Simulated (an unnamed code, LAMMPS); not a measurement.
# How settings change the result for glassy 54SiO2-18MgO-26ZnO-3NiO (mol %) (99 atoms), part 3 of 4

One fixed geometry of glassy 54SiO2-18MgO-26ZnO-3NiO (mol %) (99 atoms) is solved on a ladder of settings. A setting counts as converged where the r.m.s. difference of forces stays under 1 % of the r.m.s. force.

unnamed code; Kohn-Sham DFT, PBE, PAW (set soft_2), plane waves.

The cell: 21 Si, 7 Mg, 10 Zn, 1 Ni and 60 O. The quench rate of 10 K/ps far exceeds what a furnace or splat quench reaches. The network of bonds at the start is that of the classical potential that made the cell. Without a Hubbard term or exact exchange, open shells on Ni are likely too delocalised. The Brillouin zone is sampled at Γ only, in a cell whose shortest periodic width is 11 Å.

So far. Step 6 (Functional BLYP): Forces differ from the reference by 55 meV/Å r.m.s., 4.2 % of their size; the pressure by +1.9 GPa and the gap by -0.022 eV. Step 7 (Cutoff 250 eV): Forces differ from the reference by 163 meV/Å r.m.s., 12 % of their size, far over a tolerance of 1 %; the energy by +1251 meV/atom, the pressure by +1.6 GPa and the gap by -0.14 eV. The setting is coarser than the default on purpose.

### Step 8. Cutoff 300 eV

A lower cutoff means fewer plane waves; the question is what that does to the forces. It goes from 420 to 300 eV.

Input file input.yaml:

```yaml
crystal:
  lattice:
    - [10.93082, 0.0, 0.0]
    - [0.0, 10.93082, 0.0]
    - [0.0, 0.0, 10.93082]
  atoms:
    [... the 99 atom lines of step 3 ...]
magnetization:
  spin_polarized: true
kpoints:
  mp_grid: { grid: [1, 1, 1] }
hamiltonian:
  xc: pbe
scf:
  occupations: { method: fermi_dirac, width: 0.05 }
output:
  forces: true
  stress: true
  populations: intrinsic
  dos:
    method: { smearing: { sigma: 0.15 } }
    de: 0.1
    projected: { site_lists: { Mg: [Mg], Ni: [Ni], O: [O], Si: [Si], Zn: [Zn] } }
  eigenvalues: true
basis:
  ecutwfc: "300 eV"
```

Run with:

```
> dft run input.yaml --threads 4 --pin off --max-ram 8192MiB --backend cpu --events-out ev --progress --plain --runs-dir out
```

Numbers of over 12 decimals in the logs are rounded to 6 here.

What it wrote:

```text
[...]
Crystal: 99 atoms, lattice volume = 1306.045 Å³
Basis set: ecut = 300 eV, 15515 PW (Γ), exchange–correlation on 128×128×128 points (8 copies of the dense FFT grid, shifted against one another)
Bands: 426, of which v1, the nominal top of the filled ones, is band 326 counted from 1 (325 counted from 0)
Symmetry: 1 space group operations
[...]
k-points: 1
[...]
Starting moments: Σ|m| = 2 μB on 1 of 99 sites
[...]
SCF iter   1: F=—  HF=-100004.264695 eV  |F-HF|=—  |Δ(HF+E_count)|=         —  Δρ=8.45e-2 (↑5.52e-2 ↓8.45e-2)  dr2=2.28e2  dr2_m=7.48e0  M=0.002 μB ∫|m|=0.136 μB  β_m=0.30  ethr=3.10e-3  ⟨swp⟩=6.0  Hψ=3616  notcnv=0  defer=43
[...]
SCF iter  16: F=—  HF=-99943.225336 eV  |F-HF|=—  |Δ(HF+E_count)|=   7.01e-4  Δρ=3.53e-4 (↑2.53e-4 ↓3.53e-4)  dr2=1.33e-2  dr2_m=3.87e-4  M=1.999 μB ∫|m|=2.271 μB  β_m=0.30  ethr=2.89e-6  ⟨swp⟩=1.0  Hψ=663  notcnv=0  defer=189
[...]
spin-set hold released at iteration 16 (site moments' squared step at or under half its running peak, from the soft ceiling on): the magnetisation degrees of freedom join the quasi-Newton model from the next iteration; the mixer history was flushed
SCF iter  17: F=—  HF=-99943.225821 eV  |F-HF|=—  |Δ(HF+E_count)|=   4.84e-4  Δρ=2.35e-4 (↑2.06e-4 ↓2.35e-4)  dr2=1.12e-2  dr2_m=1.42e-4  M=1.999 μB ∫|m|=2.272 μB  β_m=0.63  ethr=2.04e-6  ⟨swp⟩=1.0  Hψ=663  notcnv=0  defer=189
[...]
SCF iter  26: F=-99943.226843 eV  HF=-99943.226843 eV  |F-HF|=4.22e-9  |Δ(HF+E_count)|=   5.56e-9  Δρ=6.13e-7 (↑3.51e-7 ↓6.13e-7)  dr2=7.91e-9  dr2_m=7.59e-10  M=1.999 μB ∫|m|=2.274 μB  ethr=1.53e-11  ⟨swp⟩=14.0  Hψ=4742  notcnv=0
SCF 1 converged in 26 iterations: F = -99943.226843 eV  dr2 = 7.91e-9
[...]
SCF converged after 26 iterations
Magnetization: 1.9994 μB (326.9997 up, 325.0003 down)
Absolute magnetization: 2.2732 μB (∫|ρ↑−ρ↓|, with the PAW one-centre terms)
[...]
Per-site moments (μB) at R_I (Å): [(1.676036575870587e-5, 0.622011), (7.920274638583862e-5, 0.629886), (3.994274730334201e-6, 0.652087), (2.575751198109776e-6, 0.621748), (-9.372858481588746e-6, 0.658003), [...]
Free energy (F): -99943.226843 eV
[...]
Internal energy: -99943.226274 eV  (E = F + TS)
E sigma→0 (E₀):  -99943.226558 eV
Entropy (-TS):   -0.000569 eV (-0.006 meV/atom)
Fermi energy:    4.488542 eV
[...]
--- Forces (eV/Å), atoms counted from 1 ---
  atom   1  Si     2.68338023    -0.44181132    -3.32409074
  atom   2  Si    -2.54332326     2.65132247     0.41590367
  atom   3  Si    -0.47763844     1.62594180    -0.49886677
  atom   4  Si     1.60384454    -2.37057374     3.33510182
  atom   5  Si     1.21043429     0.76584426    -1.04702040
  atom   6  Si     2.80035918     1.73853702     0.33253369
  atom   7  Si     0.74619612     1.01859248     0.00055889
  atom   8  Si    -2.62948773     0.01743790    -0.39488980
  atom   9  Si     1.31123613    -0.58342732    -2.80624549
  atom  10  Si     3.30008568    -0.23366939    -0.77858323
  atom  11  Si    -1.48173481     1.71262284    -0.26034119
  atom  12  Si    -1.21087571    -0.86147769    -0.33973187
  atom  13  Si    -1.09166169     0.24956758     3.18360042
  atom  14  Si     1.40956817    -1.81904896     0.59787570
[...]
atom  98  O      0.86577593    -0.11862152    -0.36042578
  atom  99  O     -0.15619791    -0.14344559    -0.44037938
  max |Σ_I F_I| component: 3.96e-4 eV/Å
--- Stress (GPa, compression-positive) ---
        6.324115      -0.709166      -0.307513
       -0.709171       3.073873       0.970998
       -0.307519       0.970997       5.595323
  P = ⅓ Tr σ = 4.9978 GPa (49.978 kbar)
--- Band table (eV) ---
[...]
--- intrinsic populations: 99 sites ---
  site symbol       q [e]    m [muB]
     0     Si      2.3418    -0.0000
     1     Si      2.2112     0.0001
     2     Si      2.3268    -0.0000
[...]
98      O      7.1141     0.0001
  spilling = 0.000000 (of n_electrons = 652.000000)
```

Elapsed: 52 s, on 4 threads of Intel Xeon Platinum 8175M at 2.50GHz (Skylake/Cascade Lake), shared host; peak memory 2.2 GiB.

Forces differ from the reference by 27 meV/Å r.m.s., 2.0 % of their size, over a tolerance of 1 %; the energy by +275 meV/atom, the pressure by -0.15 GPa and the gap by -0.038 eV. The setting is coarser than the default on purpose.

### Step 9. Dispersion D3(BJ)

Semilocal functionals miss long-range dispersion, so a term for it is added. Such a term doesn't depend on the density, so the levels stay.

This step: Kohn-Sham DFT, PBE+D3(BJ), PAW (set soft_2), plane waves (unnamed code).

input.yaml, the sections that differ from step 8:

```yaml
hamiltonian:
  xc: pbe
  dispersion: d3bj
output:
  forces: true
  stress: true
  populations: true
  dos:
    method: { smearing: { sigma: 0.1 } }
    de: 0.1
    projected: { site_lists: { Mg: [Mg], Ni: [Ni], O: [O], Si: [Si], Zn: [Zn] } }
  eigenvalues: true
# crystal, magnetization, kpoints, scf: as in step 8
# basis: removed
```

What it wrote:

```text
[...]
Crystal: 99 atoms, lattice volume = 1306.045 Å³
Basis set: ecut = 420 eV, 25533 PW (Γ), exchange–correlation on 150×150×150 points (8 copies of the dense FFT grid, shifted against one another)
Bands: 426, of which v1, the nominal top of the filled ones, is band 326 counted from 1 (325 counted from 0)
Symmetry: 1 space group operations
[...]
k-points: 1
[...]
Starting moments: Σ|m| = 2 μB on 1 of 99 sites
[...]
SCF iter   1: F=—  HF=-100050.056733 eV  |F-HF|=—  |Δ(HF+E_count)|=         —  Δρ=8.60e-2 (↑5.72e-2 ↓8.60e-2)  dr2=2.39e2  dr2_m=7.47e0  M=0.002 μB ∫|m|=0.135 μB  β_m=0.30  ethr=3.10e-3  ⟨swp⟩=7.0  Hψ=3345  notcnv=0  defer=162
[...]
SCF iter   3: F=—  HF=-99998.383687 eV  |F-HF|=—  |Δ(HF+E_count)|=    9.44e0  Δρ=7.83e-2 (↑3.21e-2 ↓7.83e-2)  dr2=1.39e2  dr2_m=7.76e0  M=3.378 μB ∫|m|=3.425 μB  β_m=1.00  ethr=3.10e-3  ⟨swp⟩=3.0  Hψ=1656  notcnv=0  defer=190
[...]
SCF iter   9: F=—  HF=-99986.288272 eV  |F-HF|=—  |Δ(HF+E_count)|=   1.52e-1  Δρ=5.75e-3 (↑2.68e-3 ↓5.75e-3)  dr2=1.27e0  dr2_m=5.44e-2  M=1.971 μB ∫|m|=2.055 μB  β_m=0.30  ethr=2.26e-4  ⟨swp⟩=3.0  Hψ=1328  notcnv=0  defer=190
[...]
SCF iter  14: F=—  HF=-99986.143955 eV  |F-HF|=—  |Δ(HF+E_count)|=   1.41e-2  Δρ=1.08e-3 (↑8.45e-4 ↓1.08e-3)  dr2=3.49e-2  dr2_m=8.48e-4  M=1.999 μB ∫|m|=2.099 μB  β_m=0.72  ethr=1.20e-5  ⟨swp⟩=2.5  Hψ=1188  notcnv=0  defer=189
[...]
SCF iter  22: F=—  HF=-99986.132590 eV  |F-HF|=—  |Δ(HF+E_count)|=   1.04e-7  Δρ=3.41e-6 (↑1.98e-6 ↓3.41e-6)  dr2=2.63e-7  dr2_m=1.27e-8  M=2.000 μB ∫|m|=2.102 μB  β_m=0.73  ethr=2.49e-10  ⟨swp⟩=2.0  Hψ=1306  notcnv=0  defer=188
SCF iter  23: F=-99986.132590 eV  HF=-99986.132590 eV  |F-HF|=2.62e-8  |Δ(HF+E_count)|=   5.92e-9  Δρ=1.27e-6 (↑7.76e-7 ↓1.27e-6)  dr2=3.18e-8  dr2_m=2.02e-9  M=2.000 μB ∫|m|=2.102 μB  ethr=1.53e-11  ⟨swp⟩=15.0  Hψ=4904  notcnv=0
WARN: dispersion: an atom stands within reach of a switch of its C6 between two reference coordination numbers of its element: through that C6 alone, e_disp changes by 0.025 eV or more while the distances to its neighbours run over a stretch of 0.05 Å that contains this geometry (sites counted from 0 in the run's list of atoms or, [...]
SCF 1 converged in 23 iterations: F = -99986.132590 eV  dr2 = 3.18e-8
[...]
SCF converged after 23 iterations
Magnetization: 1.9996 μB (326.9998 up, 325.0002 down)
Absolute magnetization: 2.1013 μB (∫|ρ↑−ρ↓|, with the PAW one-centre terms)
[...]
Per-site moments (μB) at R_I (Å): [(9.92940795088561e-6, 0.622011), (8.299253083238729e-5, 0.629886), (8.448678163594473e-7, 0.652087), (-6.877246058726502e-7, 0.621748), (-1.17353948622414e-5, 0.658003), [...]
Free energy (F): -99986.132590 eV
[...]
Internal energy: -99986.132187 eV  (E = F + TS)
E sigma→0 (E₀):  -99986.132389 eV
Entropy (-TS):   -0.000403 eV (-0.004 meV/atom)
Fermi energy:    4.514236 eV
[...]
Σ components = -99986.132590   (vs F -99986.132590, Δ=0.00e0)
--- Forces (eV/Å), atoms counted from 1 ---
  atom   1  Si     2.69575770    -0.47673928    -3.31620685
  atom   2  Si    -2.56637997     2.67738263     0.39917381
  atom   3  Si    -0.51252283     1.61926806    -0.47035602
  atom   4  Si     1.64011985    -2.40610639     3.31044477
[...]
atom  99  O     -0.12416184    -0.06786116    -0.45954660
  max |Σ_I F_I| component: 3.35e-5 eV/Å
--- Stress (GPa, compression-positive) ---
        4.461936      -0.678833      -0.347654
       -0.678830       1.338073       0.992093
       -0.347664       0.992088       3.806715
  P = ⅓ Tr σ = 3.2022 GPa (32.022 kbar)
--- Band table (eV) ---
[...]
--- Löwdin populations: 99 sites ---
  site symbol       q [e]    m [muB]
     0     Si      2.3399    -0.0000
     1     Si      2.2082     0.0001
     2     Si      2.3230    -0.0000
[...]
98      O      6.9896     0.0001
  spilling = 0.010895 (of n_electrons = 652.000000)
```

The job ended after 75 s (4 threads; peak memory 3.2 GiB).

The program notes that the dispersion model switches parameters near this geometry.

Forces differ from the reference by 29 meV/Å r.m.s., 2.2 % of their size; the pressure by -1.9 GPa. The program warns that the dispersion model switches parameters near this geometry, so part of the change in forces and pressure may be an artefact.

### Step 10. What each setting buys

Each row is set against the plane-wave reference (Kohn-Sham DFT, PBE, PAW (set soft_2), plane waves; r.m.s. force component 1.33 eV/Å). Energies are set beside the reference only for runs with its functional, potentials and electron count. The program adds a Pulay correction for the finite basis to its stress, so pressure follows the cutoff otherwise than in a code without one. Times are for 4 threads of Intel Xeon Platinum 8175M at 2.50GHz (Skylake/Cascade Lake), shared host. The reference's time includes Bader charges, ELF and grids, which some other runs skip.

```csv
run,"Δ force, r.m.s. (meV/Å)",share of r.m.s. force (%),Δ energy (meV/atom),Δ pressure (GPa),Δ gap (eV),cycles,time,host memory (GiB),moment (μB)
reference,-,-,-,-,-,23,9.3 min,3.2,2.0
accuracy high,0.009,7.0e-4,0,0,1.0e-4,26,84 s,3.5,2.0
functional revPBE,43.8,3.30,-,2.61,0.0387,22,70 s,3.2,2.0
functional BLYP,55.5,4.18,-,1.88,-0.0221,23,73 s,3.2,2.0
cutoff 250 eV,163,12.3,1251,1.60,-0.140,24,42 s,1.8,2.0
cutoff 300 eV,27.1,2.04,275,-0.152,-0.0377,26,52 s,2.2,2.0
dispersion D3(BJ) ‡,28.7,2.16,-,-1.95,0,23,75 s,3.2,2.0
```

‡ The program warns that the dispersion model switches parameters near this geometry, so part of these differences may be an artefact.

### Step 11. The reference in detail

With the settings judged, the reference run is read for its physics.

Neighbours are counted within 2.12 Å (O-Si), 2.38 Å (O-Zn), 2.42 Å (O-Mg), 2.53 Å (O-Ni).

Length of the force by element and coordination:

```csv
element,coordination,atoms,mean length of the force (eV/Å),spread,least,most
Mg,all,7,1.04,0.443,0.353,1.93
Mg,3,2,1.59,0.331,1.26,1.93
Mg,4,5,0.822,0.247,0.353,1.05
Ni,all,1,1.06,0,1.06,1.06
O,all,60,1.83,1.27,0.117,5.40
O,2,32,2.05,1.37,0.117,5.40
O,3,24,1.65,1.16,0.265,4.84
O,4,4,1.13,0.390,0.677,1.58
Si,all,21,2.81,1.27,0.480,5.78
Zn,all,10,1.09,0.422,0.594,2.11
Zn,3,3,1.37,0.545,0.807,2.11
Zn,4,6,0.907,0.250,0.594,1.28
Zn,5,1,1.35,0,1.35,1.35
```

Löwdin charges by element and coordination (they lack the spilled electrons, 0.072 e an atom on average):

```csv
element,coordination,atoms,mean charge (e),spread,least,most
Mg,all,7,1.63,0.0153,1.61,1.66
Mg,3,2,1.65,0.0148,1.63,1.66
Mg,4,5,1.62,0.01,1.61,1.63
Ni,all,1,1.14,0,1.14,1.14
O,all,60,-0.937,0.121,-1.30,-0.793
O,2,32,-0.862,0.0834,-1.04,-0.793
O,3,24,-0.996,0.0694,-1.09,-0.827
O,4,4,-1.18,0.0992,-1.30,-1.05
Si,all,21,1.71,0.0463,1.62,1.79
Zn,all,10,1.48,0.0124,1.46,1.50
Zn,3,3,1.48,0.0071,1.47,1.49
Zn,4,6,1.48,0.0134,1.46,1.50
Zn,5,1,1.50,0,1.50,1.50
```

Magnetic moments by element and coordination:

```csv
element,coordination,atoms,mean moment (μB),spread,least,most
Mg,all,7,0,0,-1.0e-4,0
Mg,3,2,0,0,0,0
Mg,4,5,0,0,-1.0e-4,0
Ni,all,1,1.49,0,1.49,1.49
O,all,60,0.005,0.0182,0,0.117
O,2,32,0.0011,0.0024,0,0.0128
O,3,24,0.0062,0.0164,0,0.0634
O,4,4,0.0295,0.0506,0,0.117
Si,all,21,2.0e-4,4.0e-4,0,0.0016
Zn,all,10,0.0011,0.0014,0,0.0039
Zn,3,3,8.0e-4,0.0011,0,0.0024
Zn,4,6,0.0014,0.0015,0,0.0039
Zn,5,1,0,0,0,0
```

Bader charges by element and coordination:

```csv
element,coordination,atoms,mean Bader charge (e),spread,least,most
Mg,all,7,1.74,0.007,1.73,1.75
Mg,3,2,1.75,0.0047,1.74,1.75
Mg,4,5,1.74,0.0073,1.73,1.75
Ni,all,1,1.15,0,1.15,1.15
O,all,60,-1.59,0.104,-1.69,-1.16
O,2,32,-1.63,0.0599,-1.69,-1.48
O,3,24,-1.57,0.0703,-1.68,-1.45
O,4,4,-1.33,0.133,-1.53,-1.16
Si,all,21,3.28,0.0155,3.25,3.31
Zn,all,10,1.29,0.0305,1.21,1.32
Zn,3,3,1.30,0.0084,1.29,1.32
Zn,4,6,1.28,0.0355,1.21,1.31
Zn,5,1,1.30,0,1.30,1.30
```

Density of states as counts of states in windows of 1 eV (from the Fermi level), total and the larger projections:

```csv
from (eV),to (eV),total up,total down,O p,Zn d,Si p,O s
-18,-17,17.6,18.2,0.4,0.2,4.5,29.2
-17,-16,1.8,1.8,0.0,0.1,0.3,3.1
-16,-11,0.0,0.0,0.0,0.0,0.0,0.0
-11,-10,2.0,2.0,2.7,0.0,0.2,0.2
-10,-9,4.4,4.4,5.9,0.1,0.5,0.5
-9,-8,7.7,7.7,10.5,0.4,1.3,0.8
-8,-7,9.2,9.1,12.4,1.7,2.2,0.5
-7,-6,28.4,28.2,28.5,20.8,4.5,0.6
-6,-5,39.1,38.8,26.6,45.5,2.4,0.9
-5,-4,33.6,33.3,41.2,17.4,3.2,1.8
-4,-3,32.7,32.4,52.2,6.1,2.1,1.3
-3,-2,34.9,34.6,59.8,3.7,1.6,0.7
-2,-1,32.7,31.4,55.4,2.6,0.9,0.4
-1,0,10.3,11.0,19.0,1.0,0.2,0.1
0,1,0.0,2.0,0.4,0.0,0.0,0.0
1,2,0.0,0.0,0.0,0.0,0.0,0.0
2,3,1.1,1.0,0.2,0.0,0.0,0.5
3,4,3.1,2.9,1.0,0.0,0.3,0.7
4,5,6.6,6.7,1.7,0.0,1.0,1.4
```

Between -26 and -18 eV lie 81 more states.

The stored curve holds about 588 of the 652 electrons; the rest, give or take the few that broadening carries across the Fermi level, lie in deeper levels below its range.

The levels nearest the highest filled one (over half full), pooled over k-points and spins:

```csv
level less the highest filled one (eV),occupation
-0.143,1
-0.138,1
-0.0997,1
-0.0989,1
-0.0065,1
0,1
0.824,0
0.941,0
2.61,0
2.66,0
3.56,0
3.59,0
```

Spin density in the bc plane at fractional x = 0.203, with atoms of Si and Mg and Zn and O within 0.2 Å of it.

Ten even steps from '0' (-1.34 × 1e-3 e/Å³) to '9' (2.47 × 1e-3 e/Å³), each cell a mean:
```
3333333333333333334554333333333
3433333333333333334795333333333
3333333333333333333453347223333
3333333333333333333333358023333
3333333333333333333333333333333
3333333333333333333333333333333
3333333333333333333333333333333
3333333333333333333333333333333
3443333333333333333333333333333
3433333333333333333333333333333
3333333333333333333333333333333
3333333333333333454333333333333
3333333333333333354333333333333
3333333333333333344333333333333
3333333333333333333333333333333
3333333333333333333333333333333
3333333333333333333333333333333
3333333333333333333333333333333
3333333333333333333333333333333
3333333333333333333333333333333
3333333333333333333333333333333
3333333333333333333333333333333
3333333333333333333333333333333
3333333333333333333333333333333
```
Columns run along b (10.9 Å), rows up along c (10.9 Å). Atoms in or near the plane, at fractional coordinates: Si at (0.69, 0.79), Mg at (0.86, 0.18), Zn at (0.39, 0.51), O at (0.35, 0.69), O at (0.21, 0.07), O at (0.56, 0.47).

Electrostatic potential energy in the bc plane at fractional x = 0.203, with atoms of Si and Mg and Zn and O within 0.2 Å of it. With pseudopotentials it is smooth inside the atoms' cores, unlike the true potential.

Values in eV, 13 rows by 16 columns, each cell a mean:
```
  1  -2 -31 -32  -1   9   9  -1 -22 -11 -14   0  10   8   6   7
  0  -1 -17 -19   2   8   9   8   7   5 -12 -10   4   7   7   7
  9   8   6   6   7   6   8  10   9   2 -30 -39 -10   5   9  10
 10   8   5   5   4 -22  -6  10  10   6 -10 -17   1   9  11  11
  8   1   2   2   3 -20  -6   9  10   8   3   4   8  11  11  11
 10   7   6   6   6  -8 -19  -2   8   3 -13 -11  -1   9  11  11
 10   7   6   7   5 -19 -34 -11 -18 -28 -11  -8   0   9  11  11
  9   8   6   6   6   3  -1   6  -1  -6   8   8  10  10  10  10
 10   7 -10  -2   4   8  10  10  10  11  10  10  10   9   9  10
  9   4 -23  -5   6  10  11  10   9   9   9   8   4  -6  -4   5
  7   8   5   4   7  10  10  10   9   9   9   7  -3 -37 -32   0
  8   8  -1 -24  -2  10  10   7   1   4   7   8   4  -7  -5   4
  9   7  -5 -29  -3  10   8  -7 -35 -20   5   9   9   8   7   8
```
Columns run along b (10.9 Å; values clipped at the 3rd and 97th percentile), rows up along c (10.9 Å). Atoms in or near the plane, at fractional coordinates: Si at (0.69, 0.79), Mg at (0.86, 0.18), Zn at (0.39, 0.51), O at (0.35, 0.69), O at (0.21, 0.07), O at (0.56, 0.47).

Mean Löwdin charges: Mg +1.63, Ni +1.14, O -0.94, Si +1.71, Zn +1.48 e (they miss 1.1 % of the electrons, so they add up to more than the cell's charge). The cell holds a total moment of 2.00 μB. Mean Bader charges: Mg +1.74, Ni +1.15, O -1.59, Si +3.28, Zn +1.29 e.

[end of part 3 of 4]

[Logs are printed without paths, hosts, clocks, repeated set-up lines and the standing remarks that a program may print on its own settings, such as how far it seeks lower states.]

[Hosts, paths, dates, database ids (printed as entryN), source tags and the programs' standing remarks are cut or masked in the printed files.]
